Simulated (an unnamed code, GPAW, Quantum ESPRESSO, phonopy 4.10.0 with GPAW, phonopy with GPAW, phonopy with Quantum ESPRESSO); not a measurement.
# KBe3 (Pm-3m): what a setting does to phonons from forces, part 2 of 2

Aim: how the phonons of KBe3 (Pm-3m) from displaced cells move with one setting.

Quantum ESPRESSO 7.5; DFT LDA, scalar-relativistic, plane waves, JTH PAW pseudopotentials (first level; the others are named where they enter).

So far, highest optical zone-centre mode (no LO-TO term) (cm⁻¹): step 5 (from forces to phonons, Quantum ESPRESSO LDA (own cell)) 338; step 7 (force constants by phonopy, cutoff 800 eV, LDA, phonopy 4.10.0 with GPAW) 338; step 10 (force constants by phonopy, cutoff 200 eV, LDA, phonopy 4.10.0 with GPAW) 342; step 13 (from forces to phonons, cutoff 300 eV, LDA, phonopy 4.10.0 with GPAW) 338; step 16 (force constants by phonopy, cutoff 400 eV, LDA, phonopy 4.10.0 with GPAW) 338.

The structure was built from a prototype and need not be the compound's stable phase.

### Step 18. Forces on displaced atoms, cutoff 550 eV

Contents of forces.py:

```python
import os
import numpy as np
from ase.io import read, write
from gpaw import GPAW, PW, FermiDirac
from glob import glob
from ase.parallel import parprint, world

def calculator(label):
    return GPAW(mode=PW(550), xc='LDA', kpts={'size': (10, 10, 10), 'gamma': True}, occupations=FermiDirac(0.1),
                convergence={'forces': 1e-4, 'density': 1e-7}, maxiter=200, txt=label + '.txt')

forces = []
for name in sorted(glob('POSCAR-*')):
    atoms = read(name, format='vasp')
    atoms.calc = calculator(name.replace('POSCAR', 'disp'))
    forces.append(atoms.get_forces())
    parprint(name, 'energy', round(atoms.get_potential_energy(), 6), 'eV  largest force', round(float(abs(forces[-1]).max()), 5), 'eV/A', flush=True)
if world.rank == 0:
    np.save('forces.npy', np.array(forces))
```

Contents of POSCAR:

```
K  Be
 1.0000000000000000
     4.1159019999999984    0.0000000000000000    0.0000000000000000
     0.0000000000000000    4.1159019999999984    0.0000000000000000
     0.0000000000000000    0.0000000000000000    4.1159019999999984
 K   Be 
   1   3
Direct
  0.0000000000000000  0.0000000000000000  0.0000000000000000
  0.0000000000000000  0.5000000000000000  0.5000000000000000
  0.5000000000000000  0.0000000000000000  0.5000000000000000
  0.5000000000000000  0.5000000000000000  0.0000000000000000
```

Contents of displace.py:

```python
import phonopy
from phonopy.interface.calculator import read_crystal_structure, write_supercells_with_displacements

cell, info = read_crystal_structure('POSCAR', interface_mode='vasp')
ph = phonopy.Phonopy(cell, supercell_matrix=[1, 1, 1], primitive_matrix='P')
ph.generate_displacements(distance=0.02)
write_supercells_with_displacements('vasp', ph.supercell, ph.supercells_with_displacements)
ph.save('phonopy_disp.yaml')
print(len(ph.supercells_with_displacements), 'displaced supercells of', len(ph.supercell), 'atoms')
```

Started as:

```sh
$ python displace.py
$ mpirun -n 2 gpaw python forces.py
```

The largest force components lie between 0.043 and 0.11 eV/Å.

### Step 19. From forces to phonons, cutoff 550 eV

Contents of phonons.py:

```python
import numpy as np
import phonopy

ph = phonopy.load('phonopy_disp.yaml', produce_fc=False, is_nac=False)
f = np.load('forces.npy')
ph.forces = f - f.mean(axis=1, keepdims=True)
ph.produce_force_constants()
ph.symmetrize_force_constants()
ph.run_qpoints([[0, 0, 0]])
print('THz', np.round(ph.qpoints.frequencies[0], 3))
ph.set_irreps([0, 0, 0], degeneracy_tolerance=0.05)
ph.show_irreps()
```

Started as:

```sh
$ python phonons.py
```

The highest optical mode goes from 338.1 cm⁻¹ in the first run to 337.5 cm⁻¹ in the same cell.

### Step 20. The two compared: Quantum ESPRESSO LDA JTH PAW 50 (own cell) and GPAW LDA 550

Worked out from the results:

| Property | Result |
| --- | --- |
| root-mean-square difference | 0.74 cm⁻¹ |
| largest difference | 1.09 cm⁻¹ |

Mode numbers are those of the first run; the acoustic modes at Γ are left out. Frequencies side by side, by row:

```
q (reciprocal lattice)  mode  Quantum ESPRESSO LDA JTH PAW 50 (own cell) (cm⁻¹)  GPAW LDA 550 (cm⁻¹)
                 0 0 0     1                                             -336.9               -335.8
                 0 0 0     2                                             -336.9               -335.8
                 0 0 0     3                                             -336.9               -335.8
                 0 0 0     7                                              290.2                289.8
                 0 0 0     8                                              290.2                289.8
                 0 0 0     9                                              290.2                289.8
                 0 0 0    10                                              338.1                337.5
                 0 0 0    11                                              338.1                337.5
                 0 0 0    12                                              338.1                337.5
```

The largest difference on the solved modes is 1.09 cm⁻¹, 0.32 % of the first level's highest frequency.

### Step 21. The ladder

Results are set side by side.

Optical modes at the zone centre, no LO-TO term. Levels:

```
                                     level  volume (Å³/atom)  highest (cm⁻¹)  median (cm⁻¹)  lowest optical (cm⁻¹)  imaginary modes
Quantum ESPRESSO LDA JTH PAW 50 (own cell)             17.43           338.1          290.2                 -336.9                3
                              GPAW LDA 800             17.43           337.5          289.8                 -335.6                3
                              GPAW LDA 200             17.43           341.9            298                 -330.8                3
                              GPAW LDA 300             17.43           337.9          290.6                 -335.3                3
                              GPAW LDA 400             17.43           337.7          289.9                 -335.8                3
                              GPAW LDA 550             17.43           337.5          289.8                 -335.8                3
```

The highest mode spans 337.5 to 341.9 cm⁻¹ over the rows.

### Step 22. Results

```json
{"space group after relaxation": "Pm-3m", "highest and lowest optical mode, Quantum ESPRESSO LDA JTH PAW 50 (own cell)": "338 and -337 cm⁻¹", "highest and lowest optical mode, GPAW LDA 800": "338 and -336 cm⁻¹", "highest and lowest optical mode, GPAW LDA 200": "342 and -331 cm⁻¹", "highest and lowest optical mode, GPAW LDA 300": "338 and -335 cm⁻¹", "highest and lowest optical mode, GPAW LDA 400": "338 and -336 cm⁻¹", "highest and lowest optical mode, GPAW LDA 550": "338 and -336 cm⁻¹", "highest optical zone-centre mode (no LO-TO term) (first level)": "338.1 cm⁻¹"}
```

What this shows: Beside GPAW LDA 800, GPAW LDA 300, GPAW LDA 400 and GPAW LDA 550 hold all modes within the tolerance of 3 cm⁻¹, while GPAW LDA 200 moves one by 8.1 cm⁻¹. Against the plane-wave reference GPAW LDA 800 misses by 0.25 % of its highest frequency (root mean square), an offset that the series doesn't resolve (program, basis, potentials). With Quantum ESPRESSO LDA the optical modes of KBe3 at the zone centre run from 337i to 338 cm⁻¹, so the structure is a saddle point at this level. Every level has imaginary modes at the zone centre, so this structure is a saddle point. All members share one cell. These are harmonic frequencies at zero temperature: anharmonic shifts and linewidths and thermal expansion are left out. In a metal the frequencies hang on the k mesh and the smearing, most of all near Kohn anomalies. The runs are without spin polarisation, although the cell has an odd electron count or an open d or f shell, so a magnetic state was not tested. The unnamed code's run uses PAW files made for PBE under another functional. The structure is a hypothetical one, built on a prototype. The electrons are smeared by 0.1 eV in the forces, which acts like an electron temperature; in a metal or semimetal, modes can move by several per cent with it and with the k mesh.

[Host names and launcher messages were left out of these logs when they were recorded.]

[Logs are printed without paths, hosts, clocks, repeated set-up lines and the standing remarks that a program may print on its own settings, such as how far it seeks lower states.]

[Hosts, paths, dates, database ids (printed as entryN), source tags and the programs' standing remarks are cut or masked in the printed files.]
